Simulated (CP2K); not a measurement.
# Near-edge X-ray absorption of 2-cyanothiophene by TDDFT

Wanted: line positions and strengths at the S L₂,₃ edge of 2-cyanothiophene.

Method: linear-response TDDFT with core-valence separation, all-electron GAPW, in CP2K 2026.2.

### 1. The starting structure

Bond lengths: N1–C2 1.161 Å, C2–C3 1.428 Å, C3–C4 1.381 Å, C4–C5 1.427 Å, C5–C6 1.377 Å, C3–S7 1.711 Å, C6–S7 1.711 Å, C4–H8 1.084 Å, C5–H9 1.084 Å, C6–H10 1.082 Å. Angles: N1–C2–C3 179.1°, C2–C3–C4 125.1°, C2–C3–S7 123.2°, C4–C3–S7 111.7°, C3–C4–C5 112.3°, C3–C4–H8 123.6°, C5–C4–H8 124.1°, C4–C5–C6 111.9°, C4–C5–H9 124.7°, C6–C5–H9 123.4°, C5–C6–S7 112.0°, C5–C6–H10 127.8°, S7–C6–H10 120.2°, C3–S7–C6 92.1°.

### 2. Geometry

The start structure is a rough guess, built from the bonding pattern.

File run.inp:

```
&GLOBAL
  PROJECT mol
  RUN_TYPE GEO_OPT
  PRINT_LEVEL LOW
  PREFERRED_DIAG_LIBRARY SCALAPACK
&END GLOBAL
&MOTION
  &GEO_OPT
    OPTIMIZER BFGS
    MAX_ITER 60
    MAX_FORCE 6.0E-4
    MAX_DR 6.0E-3
    RMS_DR 3.0E-3
  &END GEO_OPT
&END MOTION
&FORCE_EVAL
  &DFT
    BASIS_SET_FILE_NAME BASIS_MOLOPT_UZH
    POTENTIAL_FILE_NAME POTENTIAL_UZH
    CHARGE 0
    &MGRID
      CUTOFF 320
      REL_CUTOFF 40
    &END MGRID
    &SCF
      EPS_SCF 1.0E-6
      MAX_SCF 60
    &END SCF
    &XC
      &XC_FUNCTIONAL PBE
      &END XC_FUNCTIONAL
    &END XC
  &END DFT
  &SUBSYS
    &CELL
      ABC 13 13 13
      PERIODIC XYZ
    &END CELL
    &TOPOLOGY
      &CENTER_COORDINATES
      &END CENTER_COORDINATES
    &END TOPOLOGY
    &COORD
      N     3.384800   -0.670600    0.592500
      C     2.278100   -0.358600    0.433600
      C     0.912000    0.005300    0.229300
      C    -0.054000   -0.814700   -0.318700
      C    -1.326600   -0.173900   -0.395900
      C    -1.286000    1.111900    0.096000
      S     0.277400    1.538600    0.645700
      H     0.137700   -1.829000   -0.651000
      H    -2.225000   -0.632900   -0.791800
      H    -2.098200    1.823800    0.160300
    &END COORD
    &KIND N
      BASIS_SET TZV2P-MOLOPT-PBE-GTH-q5
      POTENTIAL GTH-PBE-q5
    &END KIND
    &KIND C
      BASIS_SET TZV2P-MOLOPT-PBE-GTH-q4
      POTENTIAL GTH-PBE-q4
    &END KIND
    &KIND S
      BASIS_SET TZV2P-MOLOPT-PBE-GTH-q6
      POTENTIAL GTH-PBE-q6
    &END KIND
    &KIND H
      BASIS_SET TZV2P-MOLOPT-PBE-GTH-q1
      POTENTIAL GTH-PBE-q1
    &END KIND
  &END SUBSYS
&END FORCE_EVAL
```

On the command line:

```sh
$ OMP_NUM_THREADS=2 cp2k.psmp -i run.inp -o run.out
```

Numbers of over 12 decimals in the logs are rounded to 6 here.

Output:

```text
 [... set-up and first SCF ...]
    22 DIIS/Diag.  0.64E-06    1.2     0.00000091       -50.3306239769 -6.75E-13
  *** SCF run converged in    22 steps ***
  Electronic density on regular grids:        -34.0000000000       -0.0000000000
  Core density on regular grids:               33.9999999973       -0.0000000027
  Total charge density on r-space grids:       -0.0000000027
  Total charge density g-space grids:          -0.0000000027
  Overlap energy of the core charge distribution:               8.29746e-06
[...]
Total charge density on r-space grids:       -0.0000000026
  Total charge density g-space grids:          -0.0000000026
  Overlap energy of the core charge distribution:               7.13595e-06
  Self energy of the core charge distribution:               -119.897940
  Core Hamiltonian energy:                                     34.717978
  Hartree energy:                                              49.262519
  Exchange-correlation energy:                                -14.414187
  Total energy:                                               -50.331622
 ENERGY| Total FORCE_EVAL ( QS ) energy [hartree]            -50.331622
```

Wall time 4.1 min (2 threads of Arm Neoverse V2, shared host); peak memory 1.2 GiB; 6.7 min of CPU time.

The optimisation converged. Bond lengths (Å): N1–C2 1.169, C2–C3 1.412, C3–C4 1.388, C3–S7 1.736, C4–C5 1.415, C5–C6 1.380, C6–S7 1.711, C–H 1.086.

### 3. S L₂,₃ edge, PBEh(45%), aug-cc-pVDZ

One atom of each bonding pattern is excited: S7 (bonded to 2 C).

File run.inp:

```
&GLOBAL
  PROJECT mol
  RUN_TYPE ENERGY
  PRINT_LEVEL LOW
  PREFERRED_DIAG_LIBRARY SCALAPACK
&END GLOBAL
&FORCE_EVAL
  &DFT
    BASIS_SET_FILE_NAME EMSL_BASIS_SETS
    POTENTIAL_FILE_NAME POTENTIAL
    AUTO_BASIS RI_XAS MEDIUM
    CHARGE 0
    &MGRID
      CUTOFF 300
      REL_CUTOFF 50
      NGRIDS 5
    &END MGRID
    &QS
      METHOD GAPW
    &END QS
    &POISSON
      PERIODIC NONE
      PSOLVER WAVELET
    &END POISSON
    &SCF
      SCF_GUESS ATOMIC
      EPS_SCF 1.0E-07
      MAX_SCF 60
    &END SCF
    &RELATIVISTIC
      METHOD ZORA
      ZORA_TYPE MP
      TRANSFORMATION ATOM
    &END RELATIVISTIC
    &XC
      &XC_FUNCTIONAL
        &HYB_GGA_XC_PBEH
          _BETA 0.45
        &END HYB_GGA_XC_PBEH
      &END XC_FUNCTIONAL
      &HF
        FRACTION 0.45
        &MEMORY
          MAX_MEMORY 4800
        &END MEMORY
      &END HF
    &END XC
    &XAS_TDP
      &DONOR_STATES
        DEFINE_EXCITED BY_INDEX
        ATOM_LIST 7
        STATE_TYPES 2p
        N_SEARCH 11
        LOCALIZE
      &END DONOR_STATES
      TAMM_DANCOFF T
      N_EXCITED 16
      EXCITATIONS RCS_SINGLET
      EXCITATIONS RCS_TRIPLET
      SOC
      GRID S 150 200
      &KERNEL
        RI_REGION 3
        &XC_FUNCTIONAL
          &HYB_GGA_XC_PBEH
            _BETA 0.45
          &END HYB_GGA_XC_PBEH
        &END XC_FUNCTIONAL
        &EXACT_EXCHANGE
          FRACTION 0.45
        &END EXACT_EXCHANGE
      &END KERNEL
    &END XAS_TDP
    &LOCALIZE
    &END LOCALIZE
  &END DFT
  &SUBSYS
    &CELL
      ABC 14 14 14
      PERIODIC NONE
    &END CELL
    &TOPOLOGY
      &CENTER_COORDINATES
      &END CENTER_COORDINATES
    &END TOPOLOGY
    &COORD
      N     3.399874   -0.629993    0.578947
      C     2.278426   -0.348120    0.407988
      C     0.920522   -0.018264    0.204704
      C    -0.071877   -0.824402   -0.336432
      C    -1.328398   -0.176297   -0.383502
      C    -1.279660    1.107838    0.119334
      S     0.289970    1.536348    0.649315
      H     0.118733   -1.838921   -0.677163
      H    -2.237084   -0.633292   -0.767891
      H    -2.090505    1.825103    0.204700
    &END COORD
    &KIND N
      BASIS_SET aug-cc-pVDZ
      POTENTIAL ALL
    &END KIND
    &KIND C
      BASIS_SET aug-cc-pVDZ
      POTENTIAL ALL
    &END KIND
    &KIND S
      BASIS_SET aug-cc-pVDZ
      POTENTIAL ALL
    &END KIND
    &KIND H
      BASIS_SET aug-cc-pVDZ
      POTENTIAL ALL
    &END KIND
  &END SUBSYS
&END FORCE_EVAL
```

Output:

```text
[banner, memory and clock lines left out]
 [... set-up lines ...]
 [... banner ...]
 TOTAL NUMBERS AND MAXIMUM NUMBERS
  Total number of            - Atomic kinds:                                   4
                             - Atoms:                                         10
                             - Shell sets:                                    71
                             - Shells:                                        80
                             - Primitive Cartesian functions:                147
                             - Cartesian basis functions:                    206
                             - Spherical basis functions:                    192
  Maximum angular momentum of the orbital basis functions:                     2
 SCF PARAMETERS         Density guess:                                    ATOMIC
                        max_scf:                                              60
                        max_scf_history:                                       0
                        max_diis:                                              4
                        eps_scf:                                        1.00E-07
                        eps_scf_history:                                0.00E+00
                        eps_diis:                                       1.00E-01
                        eps_eigval:                                     1.00E-05
                        level_shift [a.u.]:                             0.000000
                        Mixing method:                           DIRECT_P_MIXING
                        No outer SCF
 Extrapolation method: initial_guess
 Number of electrons:                                                         56
 Number of occupied orbitals:                                                 28
 Number of molecular orbitals:                                                28
 Number of orbital functions:                                                192
 Number of independent orbital functions:                                    192
 SCF WAVEFUNCTION OPTIMIZATION
  Step     Update method      Time    Convergence         Total energy    Change
     1 P_Mix/Diag. 0.40E+00   16.1     2.34463475      -648.5993740314 -6.49E+02
     2 P_Mix/Diag. 0.40E+00    3.1     1.62184414      -647.5560205012  1.04E+00
     3 P_Mix/Diag. 0.40E+00    3.2     0.74547822      -647.0760110899  4.80E-01
     4 P_Mix/Diag. 0.40E+00    3.1     0.46992237      -646.8418849181  2.34E-01
     5 P_Mix/Diag. 0.40E+00    3.1     0.29396783      -646.7213651154  1.21E-01
     6 P_Mix/Diag. 0.40E+00    3.1     0.18186495      -646.6564656077  6.49E-02
     7 P_Mix/Diag. 0.40E+00    3.1     0.11147152      -646.6202915044  3.62E-02
     8 P_Mix/Diag. 0.40E+00    3.1     0.06768633      -646.5996251913  2.07E-02
     9 DIIS/Diag.  0.20E-02    3.1     0.05118215      -646.5876181076  1.20E-02
    10 DIIS/Diag.  0.17E-03    3.1     0.00028758      -646.5702216135  1.74E-02
    11 DIIS/Diag.  0.23E-03    3.2     0.00036492      -646.5702216123  1.13E-09
    12 DIIS/Diag.  0.28E-03    3.1     0.00149419      -646.5702214908  1.22E-07
    13 DIIS/Diag.  0.30E-03    3.1     0.00024121      -646.5702218656 -3.75E-07
    14 DIIS/Diag.  0.18E-04    3.0     0.00001612      -646.5702218973 -3.17E-08
    15 DIIS/Diag.  0.23E-05    3.0     0.00000977      -646.5702218978 -4.45E-10
    16 DIIS/Diag.  0.10E-05    3.0     0.00000226      -646.5702218978 -1.84E-11
    17 DIIS/Diag.  0.91E-06    3.1     0.00000095      -646.5702218978 -4.09E-12
    18 DIIS/Diag.  0.72E-06    3.1     0.00000181      -646.5702218978 -6.82E-13
    19 DIIS/Diag.  0.91E-06    3.2     0.00000069      -646.5702218978 -1.14E-13
    20 DIIS/Diag.  0.91E-07    3.2     0.00000011      -646.5702218978  0.00E+00
    21 DIIS/Diag.  0.31E-07    3.4     0.00000003      -646.5702218978  1.14E-13
  *** SCF run converged in    21 steps ***
  Electronic density on regular grids:        -37.9116644745       18.0883355255
  Core density on regular grids:               56.0000000000       -0.0000000000
  Hard and soft densities (Lebedev):         -242.1491254852     -224.0607907008
  Total Rho_soft + Rho1_hard - Rho1_soft      -55.9999992590
  Total charge density (r-space):               0.0000007410
  Total Rho_soft + Rho0_soft (g-space):         0.0000008591
  Overlap energy of the core charge distribution:               2.85263e-05
  Self energy of the core charge distribution:               -369.538224
  Core Hamiltonian energy:                                   -273.043080
  Hartree energy:                                             123.593006
  Exchange-correlation energy:                                -10.491898
  Hartree-Fock Exchange energy:                               -26.334001
  GAPW| Exc from hard and soft atomic rho1:                   -23.537331
  GAPW| local Eh = 1 center integrals:                        -67.218724
  Total energy:                                              -646.570222
  !===========================================================================!
  !                              XAS TDP                                      !
  !    Starting TDDFPT driven X-rays absorption spectroscopy calculations     !
  !===========================================================================!
  # Create and initialize the XAS_TDP environment
 LOCALIZE| The spread relative to a set of orbitals is computed
 LOCALIZE| Orbitals to be localized: Those with index between          1 and       11
 LOCALIZE| Spread defined by the Berry phase operator
 LOCALIZE| Optimal unitary transformation generated by Jacobi algorithm
  XAS_TDP| Reference calculation: Restricted Closed-Shell Kohn-Sham
  XAS_TDP| Tamm-Dancoff Approximation (TDA): On
  XAS_TDP| Transition Dipole Representation: VELOCITY
  XAS_TDP| EPS_PGF_XAS: 1.0E-05 (= EPS_PGF_ORB)
  XAS_TDP| EPS_FILTER: 1.0E-10
  XAS_TDP| Radial Grid(s) Info: Kind,  na,  nr
                                   S, 150, 200
  XAS_TDP| RI Region's Radius:  3.00 Ang
  XAS_TDP| XC Kernel Functional(s) used for the kernel:
 [... set-up lines ...]
  XAS_TDP| Exact Exchange Kernel: Yes
  EXACT_EXCHANGE| Scale: 0.450
  EXACT_EXCHANGE| Potential : Coulomb
  EXACT_EXCHANGE| EPS_SCREENING: 1.0E-08
  XAS_TDP| Overlap matrix occupation:  1.00
  # Localizing core orbitals for better identification
    Spread Functional     sum_in -w_i ln(|z_in|^2)    sum_in w_i(1-|z_in|^2)
                          sum_in w_i(1-|z_in|^2)/n
    Initial Spread (Berry) :                 1.6022165949        1.5990897354
                                             0.1453717941
    Localization by iterative Jacobi rotation
    Localization  for spin   1 converged in   2910 iterations
    Spread Functional     sum_in -w_i ln(|z_in|^2)    sum_in w_i(1-|z_in|^2)
                          sum_in w_i(1-|z_in|^2)/n
    Total Spread (Berry) :                   1.3713508461        1.3693519017
                                             0.1244865365
  # Diagonalize localized MOs wrt the KS matrix in the subspace of each excited
    atom for better donor state identification.
  # Assign the relevant subset of the   11  lowest energy MOs to excited atoms
                    Associated    Associated        Distance to   MO spread (Ang^2)
  Spin  MO index    atom index     atom kind    MO center (Ang)   -w_i ln(|z_ij|^2)
     1         1             7             S          5.144E-06           3.566E-03
     1         8             7             S          2.049E-03           7.644E-02
     1         9             7             S          2.068E-04           6.826E-02
     1        10             7             S          1.944E-03           6.818E-02
     1        11             7             S          4.123E-05           6.807E-02
  # Integrating the xc kernel on the atomic grids ...
      Excited atom, natoms in RI_REGION:
                 7                    7
  # Computing the RI 3-center Coulomb integrals ...
  # Computing the RI 3-center Exchange integrals for batch    1(/   1) of 1 atoms of kind: S
  # Start of calculations for donor state of type 2p for atom   7 of kind S
    The following localized MO(s) have been associated with the donor state(s)
    based on the overlap with the components of a minimal STO basis:
                                             Spin   MO index     overlap(sum)
                                                1          9          1.65405
                                                1         10          1.46962
                                                1         11          1.37632
    The next best overlap for spin 1 is 0.01570 for MO with index    8
    Mulliken population analysis retricted to the associated MO(s) yields:
                                                  Spin  MO index     charge
                                                     1         9      1.004
                                                     1        10      1.003
                                                     1        11      1.000
    Calculations done:
    First singlet XAS excitation energy (eV):                164.433258
    First triplet XAS excitation energy (eV):                164.191070
    First SOC XAS excitation energy (eV):                    163.870709
  !===========================================================================!
  !     End of TDDFPT driven X-rays absorption spectroscopy calculations      !
  !===========================================================================!
 ENERGY| Total FORCE_EVAL ( QS ) energy [hartree]           -646.570222
```

Elapsed: 88 s, on 2 threads; peak memory 2.3 GiB; 2.5 min of CPU time.

192 basis functions. The leading line of an atom is its first one with 35 % of the strongest within 2.5 eV of its lowest line over the strength cut. The first lines with a strength over 0.0003, states within 0.01 eV together:

```tsv
atom	energy (eV)	states	strength, one atom
S7 (bonded to 2 C)	164.46	1	0.0021
	164.77	1	0.0016
	165.53	2	0.0018
	165.89	1	0.0043
	166.19	1	0.0010
	166.34	1	0.0066
	166.35	1	0.0009
```

Broadened with Gaussians of full width 0.5 eV, alike atoms added (oscillator strength per eV; rows of zeros left out):

```tsv
E (eV)	sum
164.00	0.001
164.25	0.004
164.50	0.006
164.75	0.005
165.00	0.002
165.25	0.002
165.50	0.005
165.75	0.009
166.00	0.013
166.25	0.017
166.50	0.013
166.75	0.003
167.00	0.004
167.25	0.015
167.50	0.017
167.75	0.006
168.00	0.004
168.25	0.008
168.50	0.008
168.75	0.004
169.00	0.004
169.25	0.004
169.50	0.004
169.75	0.007
170.00	0.007
170.25	0.005
170.50	0.005
170.75	0.006
171.00	0.005
```

### 4. GW2X correction, S L₂,₃ edge

Changed: GW2X switched on. The orbitals of the earlier run with this functional and basis are copied in, so most of the SCF is skipped.

Edit run.inp of step 3 so:

```diff
@@ -25,3 +25,3 @@
     &SCF
-      SCF_GUESS ATOMIC
+      SCF_GUESS RESTART
       EPS_SCF 1.0E-07
@@ -72,2 +72,4 @@
       &END KERNEL
+      &GW2X
+      &END GW2X
     &END XAS_TDP
```

Output:

```text
 [... SCF ...]
 Total energy:                                              -646.570222
 [...]
  # Start of calculations for donor state of type 2p for atom   7 of kind S
    The following localized MO(s) have been associated with the donor state(s)
    based on the overlap with the components of a minimal STO basis:
                                             Spin   MO index     overlap(sum)
                                                1          9          1.65405
                                                1         10          1.46962
                                                1         11          1.37632
    The next best overlap for spin 1 is 0.01570 for MO with index    8
    Mulliken population analysis retricted to the associated MO(s) yields:
                                                  Spin  MO index     charge
                                                     1         9      1.004
                                                     1        10      1.003
                                                     1        11      1.000
    - GW2X correction for donor MO with spin  1 and MO index    9:
                             iteration                convergence (eV)
                                     1                        9.156471
                                     2                        1.224857
                                     3                        0.009351
      Final GW2X shift for this donor MO (eV):   2.830036
    - GW2X correction for donor MO with spin  1 and MO index   10:
                             iteration                convergence (eV)
                                     1                        9.162598
[...]
Final GW2X shift for this donor MO (eV):   2.895844
    - GW2X correction for donor MO with spin  1 and MO index   11:
                             iteration                convergence (eV)
[...]
2                        1.242314
                                     3                        0.009664
      Final GW2X shift for this donor MO (eV):   2.893902
    Calculations done:
    First singlet XAS excitation energy (eV):                167.325939
    First triplet XAS excitation energy (eV):                167.081686
    First SOC XAS excitation energy (eV):                    166.758351
    Ionization potentials for XPS (GW2X + SOC):              173.068268
                                                             172.021492
                                                             171.930249
  !===========================================================================!
  !     End of TDDFPT driven X-rays absorption spectroscopy calculations      !
  !===========================================================================!
 ENERGY| Total FORCE_EVAL ( QS ) energy [hartree]           -644.726995
```

Run time: 28 s. Hardware: 2 threads; peak memory 2.4 GiB.

The closing ENERGY line (-644.727 Ha) differs from the SCF total energy (-646.570 Ha); it is printed after the GW2X step and isn't used here.

The lowest line over the strength cut lies at 167.35 eV, against 164.46 eV (PBEh(45%), aug-cc-pVDZ).

Core ionisation energies at this level: S7 171.93/172.02/173.07 eV; the 2p½ level lies 1.09 eV above the 2p3/2 pair.

(Part 1 of 2 ends here.)

[Banner, clock and machine lines of the logs are left out without a mark of their own.]

[Logs are printed without paths, hosts, clocks, repeated set-up lines and the standing remarks that a program may print on its own settings, such as how far it seeks lower states.]

[Hosts, paths, dates, database ids (printed as entryN), source tags and the programs' standing remarks are cut or masked in the printed files.]
